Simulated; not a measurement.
## TaInS3 (model cell, started as cubic perovskite with Ta in the octahedra): following an unstable mode

Wanted: the energy along a soft mode of TaInS3 (model cell, started as cubic perovskite with Ta in the octahedra) and the structure at the end.

Program: an electronic-structure code. Level of theory: DFT PBE, scalar-relativistic, plane waves, PAW; PAW set soft_1. Results are calculated unless marked as measured.

Most raw output is cut from this account.

The structure was built from a prototype and need not be the compound's stable phase.

### Step 1. The structure

It takes space group Pm-3m (No. 221, cubic). Conventional cell: a = 4.858 Å, b = 4.858 Å, c = 4.858 Å, α = 90.00°, β = 90.00°, γ = 90.00°. Nearest to In lie 12 S at 3.43 Å. Nearest to Ta lie 6 S at 2.43 Å. Nearest to S lie 2 Ta at 2.43 Å. Farther neighbours and most contacts between anions are not listed.

### Step 2. Response at finite wavevector

The cell comes from relaxations at this level that are not shown. Stability and thermal properties need the whole zone. Linear response on a 2×2×2 q mesh gives force constants as far as a supercell of that size would.

input.yaml

```yaml
crystal:
  lattice:
    - [4.8575955774, 0.0, 0.0]
    - [0.0, 4.8575955774, 0.0]
    - [0.0, 0.0, 4.8575955774]
  atoms:
    - { symbol: In, position: [0.0, 0.0, 0.0] }
    - { symbol: Ta, position: [0.5, 0.5, 0.5] }
    - { symbol: S, position: [0.5, 0.5, 0.0] }
    - { symbol: S, position: [0.5, 0.0, 0.5] }
    - { symbol: S, position: [0.0, 0.5, 0.5] }
kpoints:
  mp_grid: { grid: [8, 8, 8] }
hamiltonian:
  xc: pbe
  pseudopotentials: { kind: paw, paw: { folder: soft_1 } }
scf:
  occupations: { method: methfessel_paxton, width: 0.2 }
output:
  eigenvalues: true
phonons:
  method: dfpt
  qmesh: [2, 2, 2]
  temperatures: { t_max: 1000, t_step: 50 }
  qpath:
    path:
      - [[0.0, 0.0, 0.0], [0.0, 0.5, 0.0], [0.5, 0.5, 0.0], [0.0, 0.0, 0.0], [0.5, 0.5, 0.5], [0.0, 0.5, 0.0]]
      - [[0.5, 0.5, 0.5], [0.5, 0.5, 0.0]]
    npoints: 10
```

Command:

```console
$ dft run input.yaml --threads 4 --pin off --max-ram 16384MiB --backend cpu --events-out ev --progress --plain --runs-dir out
```

Wall time 3.8 min (4 threads of Arm Neoverse V1, shared host); peak memory 1.2 GiB.

Numbers from this step:

```
volume per atom                                         : 22.92 Å³
gap on the k-mesh                                       : 0 eV
sum-rule residual before enforcement                    : 1.07e-5 eV/Å²
lowest frequency on the path                            : -101.4 cm⁻¹
point group                                             : m-3m
highest frequency on the path or at a solved wavevector : 477.1 cm⁻¹
highest optical mode at the zone centre (no LO-TO term) : 301.7 cm⁻¹
lowest optical zone-centre mode                         : -42.99 cm⁻¹
lowest mode on the q mesh (acoustic modes at Γ apart)   : -101.4 cm⁻¹
```

Frequencies (cm⁻¹) solved at each irreducible wavevector; negative means imaginary. Frequencies by wavevector, by row:

```
q in reciprocal lattice units  star  mode 1  mode 2  mode 3  mode 4  mode 13  mode 14  mode 15
                        0 0 0     1     -43     -43     -43       0    301.7    301.7    301.7
                     0 0 -0.5     3   -19.8   -19.8      19      19    286.5    286.5    417.1
                  0 -0.5 -0.5     3   -92.3   -26.6    14.6    14.6    201.9    271.6      451
               -0.5 -0.5 -0.5     1  -101.4  -101.4   -95.2   -95.2    190.7    190.7    477.1
```

Interpolated from a 2×2×2 q mesh. The phonon branches at the labelled points (cm⁻¹):

```
    point  branch 1  branch 2  branch 3  branch 4  branch 12  branch 13  branch 14  branch 15
        Γ       -43       -43       -43         0        112        302        302        302
  halfway       -23       -23        22        22        130        295        295        360
        X       -20       -20        19        19        180        286        286        417
  halfway       -23        15        18        20        192        247        280        432
        M       -92       -27        15        15        185        202        272        451
  halfway       -22        13        22        23        170        275        288        394
        Γ       -43       -43       -43         0        112        302        302        302
  halfway         4        15        15        30        168        250        250        425
        R      -101      -101       -95       -95        191        191        191        477
  halfway       -24        10        10        20        190        210        218        452
        X       -20       -20        19        19        180        286        286        417
jump to R      -101      -101       -95       -95        191        191        191        477
  halfway       -94       -25       -25        20        182        182        196        468
        M       -92       -27        15        15        185        202        272        451
```

Symmetry leaves 4 wavevectors to solve. The lowest mode among them, the acoustic zeros apart, lies at q = (-0.5, -0.5, -0.5) and is imaginary, 101.4i cm⁻¹, so the energy falls along it.

### Step 3. The mode frozen in, largest atomic shift 0 Å

The mode followed lies at q = (-0.5, -0.5, -0.5) with frequency 101.4i cm⁻¹ and is 2-fold degenerate, the softest among the wavevectors solved. At small amplitude the distorted cell has space group no. 140 by a symmetry search on the positions. The undistorted cell that holds it gives the zero of energy on the same k mesh.

System of this step: TaInS3 (model cell, started as cubic perovskite with Ta in the octahedra). The structure is cubic, space group Pm-3m (No. 221). Conventional cell: a = 4.858 Å, b = 4.858 Å, c = 4.858 Å, α = 90.00°, β = 90.00°, γ = 90.00°. Nearest to In lie 12 S at 3.43 Å. Nearest to Ta lie 6 S at 2.43 Å. Nearest to S lie 2 Ta at 2.43 Å. Farther neighbours and most contacts between anions are not listed.

input.yaml, the sections that differ from step 2:

```yaml
crystal:
  lattice:
    - [4.8575955774, 4.8575955774, 0.0]
    - [4.8575955774, 0.0, 4.8575955774]
    - [4.8575955774, 0.0, -4.8575955774]
  atoms:
    - { symbol: In, position: [0.0, 0.0, 1.0] }
    - { symbol: In, position: [0.0, 0.5, 0.5] }
    - { symbol: Ta, position: [0.5, 0.25, 0.75] }
    - { symbol: Ta, position: [0.5, 0.75, 0.25] }
    - { symbol: S, position: [0.5, 0.0, 1.0] }
    - { symbol: S, position: [0.5, 0.5, 0.5] }
    - { symbol: S, position: [0.0, 0.0, 0.5] }
    - { symbol: S, position: [0.0, 0.5, 0.0] }
    - { symbol: S, position: [0.5, 0.0, 0.5] }
    - { symbol: S, position: [0.5, 0.5, 0.0] }
output:
  forces: true
  stress: true
  eigenvalues: true
# kpoints, hamiltonian, scf: as in step 2
# phonons: removed
```

Wall time 5.2 s (4 threads); peak memory 0.76 GiB; 20 s of CPU time.

This step gave:

```
pressure                         : -0.05682 GPa
energy from the undistorted cell : 0 meV/atom
```

The run ends at a pressure of -0.06 GPa.

### Step 4. The mode frozen in, largest atomic shift 0.04 Å

The atoms are moved along the unstable eigenvector, the largest shift by 0.04 Å, with the cell fixed.

input.yaml, the sections that differ from step 3:

```yaml
crystal:
  lattice:
    - [4.8575955774, 4.8575955774, 0.0]
    - [4.8575955774, 0.0, 4.8575955774]
    - [4.8575955774, 0.0, -4.8575955774]
  atoms:
    - { symbol: In, position: [0.0, 0.0, 1.0] }
    - { symbol: In, position: [0.0, 0.5, 0.5] }
    - { symbol: Ta, position: [0.5, 0.25, 0.75] }
    - { symbol: Ta, position: [0.5, 0.75, 0.25] }
    - { symbol: S, position: [0.5, 0.0, 1.0] }
    - { symbol: S, position: [0.5, 0.5, 0.5] }
    - { symbol: S, position: [-0.0082345266, 0.0041172633, 0.5041172633] }
    - { symbol: S, position: [0.0082345266, 0.4958827367, -0.0041172633] }
    - { symbol: S, position: [0.5, -0.0041172633, 0.4958827367] }
    - { symbol: S, position: [0.5, 0.5041172633, 0.0041172633] }
# kpoints, hamiltonian, scf, output: as in step 3
```

Elapsed: 10 s, on 4 threads; peak memory 0.94 GiB.

This step gave:

```
pressure                         : 0.06998 GPa
energy from the undistorted cell : -1.066 meV/atom
```

The energy, extrapolated to zero smearing, is -1.07 meV/atom against the undistorted cell.

The run ends at a pressure of 0.07 GPa, with forces up to 0.018 eV/Å.

### Step 5. Energy along the mode, all amplitudes (two of the runs are shown above)

An imaginary frequency means negative curvature, so the energy should fall and then rise again as anharmonic terms take over.

This step gave:

```yaml
depth_at_the_lowest_point_sampled: 1.066 meV/atom
largest_atomic_shift_at_that_point: 0.04 Å
```

Energy from the parent against largest atomic shift:

```
largest atomic shift (Å)  energy from the parent (meV/atom)
                  0.0000                                  0
                  0.0400                              -1.07
                  0.0800                              0.925
                  0.1400                               19.9
```

Displacement at unit largest shift by atom:

```
atom  x (Å)  y (Å)  z (Å)  size
 In1   0.00   0.00   0.00  0.00
 In2   0.00   0.00   0.00  0.00
 Ta3   0.00   0.00   0.00  0.00
 Ta4   0.00   0.00   0.00  0.00
  S5   0.00   0.00   0.00  0.00
  S6   0.00   0.00   0.00  0.00
  S7   0.00  -1.00   0.00  1.00
  S8   0.00   1.00   0.00  1.00
  S9  -1.00   0.00   0.00  1.00
 S10   1.00   0.00   0.00  1.00
```

The lowest of the steps tried is at 0.04 Å, 1.07 meV/atom below the parent; the bottom of the well need not coincide with a step.

### Step 6. Relaxation from the frozen mode

Starting from the lowest point found, all atoms and the cell are let go, so that strain and other modes of the same symmetry can join in.

input.yaml, as its differences from that of step 4:

```diff
@@ -27 +27,10 @@
   eigenvalues: true
+  write_density: true
+  write_potential: true
+  elf: true
+  volumetric_format: npy
+relax:
+  adjacent_minimum: "off"
+  f_tol: 0.002
+  max_steps: 120
+  cell: { stress_tol: 0.03 }
```

Run time: 57 s. Hardware: 4 threads; peak memory 0.98 GiB; 3.7 min of CPU time.

Little changed from the start: no atom moved by 0.005 Å and no cell edge by 0.1 %.

This step gave:

```
pressure        : -0.002699 GPa
volume per atom : 22.95 Å³
```

ELF in the ac plane of the conventional cell at fractional y = 0.000, with atoms of In and Ta and S within 0.2 Å of it. It is the smooth field of the valence electrons, not physical close to the nuclei.

Ten even steps from '0' (0.01) to '9' (0.83), each cell a mean:
```
0000111585772111000
0000111267741110000
2210001234332100122
3321014789885201233
1232127997898412331
0133138950289512320
0132128972499512320
2332116999997301333
3321012567664100123
2100011134421100012
0000111378862110000
0000111673583111000
0000111585772111000
1000111267741110000
2210001234332100122
3321014789885201233
1232127996898412331
0133138950289512320
0132128972499512320
2332116999997311333
3321012566664100123
2100011134421100012
0000111378862110000
0000111673583111000
```
Columns run along a (6.9 Å), rows up along c (9.7 Å), edges of the conventional cell, whose origin can differ from the input's. Atoms in or near the plane, at fractional coordinates: In at (0.00, 0.75), In at (0.00, 0.25), Ta at (0.50, 0.00), Ta at (0.50, 0.50), S at (0.50, 0.75), S at (0.50, 0.25).

Valence density in the ac plane of the conventional cell at fractional y = 0.000, with atoms of In and Ta and S within 0.2 Å of it. It is the smooth field of the valence electrons, not physical close to the nuclei.

Ten steps, logarithmic in the rise over the least value, from '_' (0.02 × 1e0 e/Å³) to '@' (9.11 × 1e0 e/Å³), each cell a mean:
```
________....::++%%%%%%##==::....______
________....::--**##**++::....________
......____....::--====--::..______....
==--::..____..--======--::..____..--==
%%##==::....::==++++++==--..__..--**%%
@@%%++::....--==++--==++--::....==##@@
@@%%++::....::==++==++++--......--##@@
##++--..__..::--++++++==::..__..::==**
--::....____..::--====--::..____..::--
....______....::==++++--::..________..
________....::==##%%##**--......______
________..::--**%%%%%%##==::....______
________....::++%%%%%%##==::....______
________....::--**##**++::....________
......____....::--====--::..______....
==--::..____..--======--::..____..--==
%%##==::....::==++++++==--..__..--**%%
@@%%++::....--==++--==++--::....==##@@
@@%%++::....::==++==++++--......--##@@
##++--..__..::--++++++==::..__..::==**
--::....____..::--====--::..____..::--
..________....::==++++--::..________..
________....::==##%%##**--......______
________..::--**%%%%%%##==::....______
```
Columns run along a (6.9 Å), rows up along c (9.7 Å), edges of the conventional cell, whose origin can differ from the input's. Atoms in or near the plane, at fractional coordinates: In at (0.00, 0.75), In at (0.00, 0.25), Ta at (0.50, 0.00), Ta at (0.50, 0.50), S at (0.50, 0.75), S at (0.50, 0.25).

Electrostatic potential energy in the ac plane of the conventional cell at fractional y = 0.000, with atoms of In and Ta and S within 0.2 Å of it. With pseudopotentials it is smooth inside the atoms' cores, unlike the true potential.

Ten even steps from '0' (-46 eV) to '9' (12 eV), each cell a mean:
```
9999998400026899999
9999998642358999999
9999999877789999999
6789999987789999976
3368999742369999743
2258999623238999632
2358999622248999732
3579999864579999864
7899999987889999987
9999999865678999999
9999998520147999999
9999997400016899999
9999998400026899999
9999998642358999999
9999999877789999999
6789999987789999976
3368999742369999743
2258999623238999632
2358999622248999732
3579999864579999864
7899999987889999987
9999999865678999999
9999998520147999999
9999997400016899999
```
Columns run along a (6.9 Å; values clipped at the 3rd and 97th percentile), rows up along c (9.7 Å), edges of the conventional cell, whose origin can differ from the input's. Atoms in or near the plane, at fractional coordinates: In at (0.00, 0.75), In at (0.00, 0.25), Ta at (0.50, 0.00), Ta at (0.50, 0.50), S at (0.50, 0.75), S at (0.50, 0.25).

The distorted start has space group I4/mcm; the relaxation ends in I4/mcm.

### Step 7. The new phase in its own primitive cell

The relaxed structure is symmetrised, reduced to its primitive cell and relaxed tightly, as its phonons need.

input.yaml

```yaml
crystal:
  lattice:
    - [-3.4377008335, 3.4377008335, 4.8555555232]
    - [3.4377008335, -3.4377008335, 4.8555555232]
    - [3.4377008335, 3.4377008335, -4.8555555232]
  atoms:
    - { symbol: In, position: [0.75, 0.75, 0.0] }
    - { symbol: In, position: [0.25, 0.25, 0.0] }
    - { symbol: Ta, position: [0.0, 0.5, 0.5] }
    - { symbol: Ta, position: [0.5, 0.0, 0.5] }
    - { symbol: S, position: [0.75, 0.25, 0.5] }
    - { symbol: S, position: [0.25, 0.75, 0.5] }
    - { symbol: S, position: [0.2454168593, 0.7454168593, 0.9908337187] }
    - { symbol: S, position: [0.7545831407, 0.2545831407, 0.0091662813] }
    - { symbol: S, position: [0.2545831407, 0.2454168593, 0.5] }
    - { symbol: S, position: [0.7454168593, 0.7545831407, 0.5] }
kpoints:
  mp_grid: { grid: [8, 8, 8] }
hamiltonian:
  xc: pbe
  pseudopotentials: { kind: paw, paw: { folder: soft_1 } }
scf:
  occupations: { method: methfessel_paxton, width: 0.2 }
output:
  forces: true
  stress: true
  eigenvalues: true
relax:
  adjacent_minimum: "off"
  f_tol: 0.001
  max_steps: 60
  cell: { stress_tol: 0.01 }
```

Elapsed: 24 s, on 4 threads; peak memory 0.97 GiB; 93 s of CPU time.

Little changed from the start: no atom moved by 0.005 Å and no cell edge by 0.1 %.

This step gave:

| Item | Value |
| --- | --- |
| pressure | -0.002702 GPa |

The largest force component left is 0.25 meV/Å and the pressure is -0.003 GPa, within the tolerances set. The cell now holds 22.95 Å³/atom.

### Step 8. Modes of the new phase

A relaxed structure may still be a saddle point, so its zone-centre modes are computed. No field response is asked, since the mesh shows no gap.

input.yaml, as its differences from that of step 7:

```diff
@@ -12,3 +12,3 @@
     - { symbol: S, position: [0.25, 0.75, 0.5] }
-    - { symbol: S, position: [0.2454168593, 0.7454168593, 0.9908337187] }
+    - { symbol: S, position: [0.2454168593, 0.7454168593, 0.9908337186] }
     - { symbol: S, position: [0.7545831407, 0.2545831407, 0.0091662813] }
@@ -24,9 +24,4 @@
 output:
-  forces: true
-  stress: true
   eigenvalues: true
-relax:
-  adjacent_minimum: "off"
-  f_tol: 0.001
-  max_steps: 60
-  cell: { stress_tol: 0.01 }
+phonons:
+  method: dfpt
```

The job ended after 15 min (4 threads; peak memory 8.5 GiB).

Numbers from this step:

```
sum-rule residual before enforcement                    : 1.16e-4 eV/Å²
point group                                             : 4/mmm
highest optical mode at the zone centre (no LO-TO term) : 476.9 cm⁻¹
lowest optical zone-centre mode                         : -90.3 cm⁻¹
```

Patterns of degenerate modes are one choice out of their space. Modes at Γ, with each element's share of the kinetic energy (negative means imaginary):

```
mode  frequency (cm⁻¹)  symmetry  In %  Ta %  S %
   1             -90.3        Eg     0     0  100
   2             -90.3        Eg     0     0  100
   3             -85.6       B1g     0     0  100
   4             -28.9       A2u    31     2   67
   5             -22.9        Eu    44     2   53
   6             -22.9        Eu    44     2   53
   7               0.0  acoustic    29    46   25
   8               0.0  acoustic    29    46   25
   9               0.0  acoustic    29    46   25
  10              23.6        Eg   100     0    0
  11              23.6        Eg   100     0    0
  12              24.2       A2g   100     0    0
  13              34.9       A2u    40    51   10
  14              39.6        Eu    26    55   19
  15              39.6        Eu    26    55   19
  16              77.4       B2g     0     0  100
  17             113.2        Eu     0     0  100
  18             113.2        Eu     0     0  100
  19             113.3       B1u     0     0  100
  20             154.2       B1u     0   100    0
  21             154.4        Eu     0    92    8
  22             154.4        Eu     0    92    8
  23             191.5       A2g     0     0  100
  24             193.5        Eg     0     0  100
  25             193.5        Eg     0     0  100
  26             221.0       A1g     0     0  100
  27             305.5       A2u     0     1   99
  28             311.8        Eu     0     4   96
  29             311.8        Eu     0     4   96
  30             476.9       B2g     0     0  100
```

Displacements in mode 2 (-90.3 cm⁻¹), the largest set to 1:
```
In1  0.00  0.00  0.00
In2  0.00  0.00  0.00
Ta3  0.00  0.00  0.00
Ta4  0.00  0.00  0.00
S5  -0.02  1.00  0.00
S6   0.02 -1.00  0.00
S7   0.00  0.00  0.69
S8   0.00  0.00 -0.69
S9   0.00  0.00  0.72
S10  0.00  0.00 -0.72
```

Displacements in mode 17 (113.2 cm⁻¹), the largest set to 1:
```
In1  0.00  0.00  0.00
In2  0.00  0.00  0.00
Ta3  0.01  0.01  0.00
Ta4 -0.01  0.01  0.00
S5  -0.03  1.00  0.00
S6  -0.03  1.00  0.00
S7   0.53 -0.53  0.00
S8   0.53 -0.53  0.00
S9  -0.50 -0.50  0.00
S10 -0.50 -0.50  0.00
```

Before it was imposed, the acoustic sum rule was missed by 1.2e-4 eV/Å². Small misses are needed for a sound result but don't prove that mesh and cutoff are converged. The lowest optical mode is imaginary, 90.3i cm⁻¹, so the energy falls along it.

### Step 9. Summary of results

| Item | Value |
| --- | --- |
| unstable mode of the parent | q = (-0.5, -0.5, -0.5), 101i cm⁻¹ |
| depth at the lowest point sampled | 1.07 meV/atom |
| largest atomic shift at that point | 0.04 Å |
| space group reached (within 0.01 Å) | I4/mcm |
| energy gained over the parent (first relaxation, on the mesh of the frozen mode) | 1.15 meV/atom |
| volume per atom, phase reached | 23.0 Å³ |
| lowest optical zone-centre mode, phase reached | -90.3 cm⁻¹ |
| highest optical mode at the zone centre (no LO-TO term), phase reached | 477 cm⁻¹ |

**Reading.** Along this mode the structure falls into I4/mcm, 1.15 meV/atom below the parent. At the parent's cell the well is 1.066 meV/atom deep on the steps tried, with its lowest point at a shift of 0.04 Å. Relaxing atoms and cell changes the gain by +0.08 meV/atom against the lowest step (energies at zero smearing). The new phase still has an imaginary mode at the zone centre of its cell, so it is a saddle point on the way to a lower structure. Of the 6 patterns followed to their end from this parent, this one ends 79.7 meV/atom above the lowest, R-3c. Another end point lies within 1 meV/atom; how such a difference moves with mesh and cutoff was not tested. Each path keeps the symmetry of its pattern, so a lower phase may lie along a pattern not tried. With no gap, or one that is small against the smearing, the frequencies hang on the k mesh and the smearing, most of all near Kohn anomalies. A semilocal functional can close a gap that the real compound would have, so the metallic treatment may be an artefact of the level. Spin-orbit coupling is left out, which can matter for the heavy elements here. The starting cell was built on a prototype and not taken from a measurement, so the phase need not exist.

[Logs are printed without paths, hosts, clocks, repeated set-up lines and the standing remarks that a program may print on its own settings, such as how far it seeks lower states.]

[Hosts, paths, dates, database ids (printed as entryN), source tags and the programs' standing remarks are cut or masked in the printed files.]
